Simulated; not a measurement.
# Te2W monolayer (1T) under biaxial strain in the plane of the sheet, part 2 of 2

Aim: how do the optical modes of Te2W monolayer (1T) shift and split under this strain?

DFT LDA, scalar-relativistic, plane waves, PAW; PAW set soft_1.

So far, highest optical mode at the zone centre (no LO-TO term) (cm⁻¹): step 5 (modes at rest) 218; step 7 (strain 5 %) 218.

## 8. Relaxation of a member: biaxial strain of -3 % in the plane of the sheet

The cell takes a biaxial strain of -3 % in the plane of the sheet. The cell is held, and the atoms relax in it.

input.yaml reads:

```yaml
crystal:
  lattice:
    - [3.3119542806, 0.0, 0.0]
    - [-1.6559771403, 2.8682365432, 0.0]
    - [0.0, 0.0, 30.424]
  atoms:
    - { symbol: W, position: [0.0, 0.0, 0.328687878] }
    - { symbol: Te, position: [0.3333333333, 0.6666666667, 0.3907796743] }
    - { symbol: Te, position: [0.6666666667, 0.3333333333, 0.2665960817] }
  periodic: [true, true, false]
kpoints:
  mp_grid: { grid: [15, 15, 1] }
hamiltonian:
  xc: lda
  pseudopotentials: { kind: paw, paw: { folder: soft_1 }, xc_functional: pbe }
scf:
  occupations: { method: methfessel_paxton, width: 0.2 }
output:
  forces: true
  stress: true
  eigenvalues: true
relax:
  adjacent_minimum: "off"
  f_tol: 0.001
  max_steps: 60
```

Launch:

```bash
$ dft run input.yaml --threads 4 --pin off --max-ram 16384MiB --backend cpu --events-out ev --progress --plain --runs-dir out
```

Elapsed: 16 s, on 4 threads of Arm Neoverse V2, shared host; peak memory 0.65 GiB; 62 s of CPU time.

Step by step:

| step | energy less that of the first step (eV) | largest force component (eV/Å) |
| --- | --- | --- |
| 1 | 0.0000 | 0.2221 |
| 2 | 0.0213 | 0.5751 |
| 3 | -0.0033 | 0.0080 |
| 4 | -0.0033 | 0.0001 |
| 5 | -0.0033 | 0.0001 |

Relaxation step 2 was tried and not accepted.

The run keeps the 12 symmetry operations that it works with, so distortions that break them were not tested.

The atoms that moved most (Å):

| atom | dx | dy | dz | length |
| --- | --- | --- | --- | --- |
| Te3 | 0.000 | 0.000 | -0.015 | 0.015 |
| Te2 | 0.000 | 0.000 | 0.015 | 0.015 |

Final coordinates:

```xyz
3
Lattice="3.3120 0.0000 0.0000 -1.6560 2.8682 0.0000 0.0000 0.0000 30.4240" Properties=species:S:1:pos:R:3
W     0.0000    0.0000   10.0000
Te    0.0000    1.9122   11.9039
Te    1.6560    0.9561    8.0961
```

This step gave:

- area per atom: 3.166 Å²

The largest force component left is 0.073 meV/Å.

## 9. Modes of this member: biaxial strain of -3 % in the plane of the sheet

The zone-centre modes follow for biaxial strain of -3 % in the plane of the sheet.

input.yaml, the sections that differ from step 8:

```yaml
crystal:
  lattice:
    - [3.3119542806, 0.0, 0.0]
    - [-1.6559771403, 2.8682365432, 0.0]
    - [0.0, 0.0, 30.424]
  atoms:
    - { symbol: W, position: [0.0, 0.0, 0.328687878] }
    - { symbol: Te, position: [0.3333333333, 0.6666666667, 0.3912679448] }
    - { symbol: Te, position: [0.6666666667, 0.3333333333, 0.2661078112] }
  periodic: [true, true, false]
output:
  eigenvalues: true
phonons:
  method: dfpt
# kpoints, hamiltonian, scf: as in step 8
# relax: removed
```

Wall time 89 s (4 threads); peak memory 1.7 GiB.

Numbers from this step:

```
sum-rule residual before enforcement                    : 8.84e-5 eV/Å²
highest optical mode at the zone centre (no LO-TO term) : 217.4 cm⁻¹
lowest optical zone-centre mode                         : 118.6 cm⁻¹
```

Patterns of degenerate modes are one choice out of their space. The modes at Γ (shares of kinetic energy by element, %):

| mode | frequency (cm⁻¹) | symmetry | W % | Te % |
| --- | --- | --- | --- | --- |
| 1 | 0.0 | acoustic | 42 | 58 |
| 2 | 0.0 | acoustic | 42 | 58 |
| 3 | 0.0 | acoustic | 42 | 58 |
| 4 | 118.6 | Eg | 0 | 100 |
| 5 | 118.6 | Eg | 0 | 100 |
| 6 | 159.4 | Eu | 58 | 42 |
| 7 | 159.4 | Eu | 58 | 42 |
| 8 | 177.3 | A1g | 0 | 100 |
| 9 | 217.4 | A2u | 58 | 42 |

The lowest optical mode is real, 119 cm⁻¹, and the highest lies at 217.4 cm⁻¹.

## 10. All members side by side

The members are set side by side, also those not shown above.

Energies are extrapolated to zero smearing, and E0 is that at rest; the cell is clamped and the atoms are relaxed; all runs use 15×15×1 k points and Methfessel-Paxton smearing of 0.2 eV. State of the crystal along the series:

| strain (%) | E - E0 (meV/atom) |
| --- | --- |
| -3 | 22.17 |
| -2 | 9.255 |
| -1 | 2.119 |
| 0 | 0 |
| 1 | 2.166 |
| 2 | 7.941 |
| 3 | 16.72 |
| 4 | 28.02 |
| 5 | 41.42 |

Optical modes are counted from below at rest and tracked from member to member by their patterns, and modes that stay within 0.3 cm⁻¹ of each other stand once; labels, where given, are those at rest; the cell is clamped and the atoms are relaxed; all runs use 15×15×1 k points and Methfessel-Paxton smearing of 0.2 eV. Optical modes along the series:

| strain (%) | optical mode 1 Eg (cm⁻¹) | optical mode 2 Eu (cm⁻¹) | optical mode 3 A1g (cm⁻¹) | optical mode 4 A2u (cm⁻¹) |
| --- | --- | --- | --- | --- |
| -3 | 118.6 | 159.4 | 177.3 | 217.4 |
| -2 | 118.7 | 158.2 | 174.2 | 217.4 |
| -1 | 118.8 | 156.8 | 172.5 | 217.7 |
| 0 | 118.8 | 155 | 170.8 | 218 |
| 1 | 118.9 | 152.8 | 169 | 218.3 |
| 2 | 119 | 150.2 | 167 | 218.6 |
| 3 | 119.1 | 147.3 | 165 | 218.7 |
| 4 | 119.4 | 143.9 | 162.5 | 218.5 |
| 5 | 119.8 | 140.2 | 159.2 | 218.1 |

Value and slope at zero strain of a cubic (a lower polynomial where under five rows exist) through the rows within 2 % of rest. Slopes at rest:

| mode | frequency (cm⁻¹) | shift per percent of strain (cm⁻¹) |
| --- | --- | --- |
| optical mode 1 Eg | 118.8 | 0.03 |
| optical mode 2 Eu | 155 | -2.01 |
| optical mode 3 A1g | 170.8 | -1.73 |
| optical mode 4 A2u | 218 | 0.31 |

## 11. Results

```json
{
  "members": "9",
  "highest optical mode at the zone centre (no LO-TO term), at rest": "218.0 cm⁻¹",
  "optical mode 1 Eg, shift per percent": "0.03 cm⁻¹",
  "optical mode 2 Eu, shift per percent": "-2.01 cm⁻¹",
  "optical mode 3 A1g, shift per percent": "-1.73 cm⁻¹",
  "optical mode 4 A2u, shift per percent": "0.31 cm⁻¹"
}
```

**Reading.** The fastest shift in the table of slopes is -2.0 cm⁻¹ for each percent (optical mode 2 Eu). These are harmonic frequencies at zero temperature: anharmonic shifts, linewidths and thermal expansion are left out. Spin-orbit coupling is left out, which can matter for the heavy elements here. With no gap, or one that is small against the smearing, the frequencies hang on the k mesh and the smearing, most of all near Kohn anomalies. A semilocal functional can close a gap that the real compound would have, so the metallic treatment may be an artefact of the level. The starting cell was built on a prototype and not taken from a measurement. The PAW files were made for PBE; the program adapts parts of them to the functional of the run, but their partial waves stay those of PBE, an approximation that was not tested in this session. Only the zone centre was solved, so an instability at another wavevector cannot show here.

[Logs are printed without paths, hosts, clocks, repeated set-up lines and the standing remarks that a program may print on its own settings, such as how far it seeks lower states.]

[Hosts, paths, dates, database ids (printed as entryN), source tags and the programs' standing remarks are cut or masked in the printed files.]
